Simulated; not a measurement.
In doubt: masses and optical values from hybrid runs of this build are listed as unsure, which bears on the screening that GW takes from such a start.

Rows from a G0W0 calculation on Ge5H2 (hydrogen-terminated (110) film, 5 layers) (G0W0 on HSE06, plane waves, PAW; PAW set soft_1; 4×4×1 mesh, 685 empty bands, screening to 45 eV, PAW set soft_1 files), in eV. Spin-orbit coupling is left out.

| row | k | band | start | Σx | Σc at the solution | Vxc |
| --- | --- | --- | --- | --- | --- | --- |
| A | Γ | v3 | -5.305 | -14.689 | 0.999 | -13.749 |
| B | Γ | v1 | -4.633 | -15.585 | 1.114 | -14.548 |
| C | Γ | c3 | -2.404 | -7.363 | -3.378 | -11.071 |
| D | Γ | c2 | -2.591 | -11.373 | -3.116 | -15.250 |
| E | Γ | c1 | -2.955 | -7.081 | -3.341 | -10.664 |
| F | Γ | v2 | -5.224 | -15.521 | 1.274 | -14.284 |

Work out each quasiparticle level and how far it moved.

The quasiparticle equation reads E = start + Σx + Σc(E) − Vxc.

| row | E (eV) | shift (eV) |
| --- | --- | --- |
| A | -5.245 | +0.060 |
| B | -4.556 | +0.077 |
| C | -2.075 | +0.329 |
| D | -1.830 | +0.760 |
| E | -2.713 | +0.242 |
| F | -5.186 | +0.037 |

The gap over the computed points goes from 1.43 eV to 1.84 eV.

Limits: not at the basis limit; coarse mesh for a sheet; no spin-orbit coupling.

Measured cost: 8.9 min on 1 × NVIDIA H100 80GB HBM3 (shared by up to 6 runs) with 3 threads of AMD EPYC 7R13 (Zen 3), shared host (G0W0, HSE06, Ge5H2, 14 atoms, k-mesh 4×4×1, cutoff 420 eV, 685 empty bands, screening cutoff 45 eV, contour deformation).

[Runs of the session that timed out or met a known fault of the program may be left out.]

[Cells called generated may have been cut or substituted from an entry of the Crystallography Open Database or the Materials Project.]

[Hosts, paths, dates, database ids (printed as entryN), source tags and the programs' standing remarks are cut or masked in the printed files.]
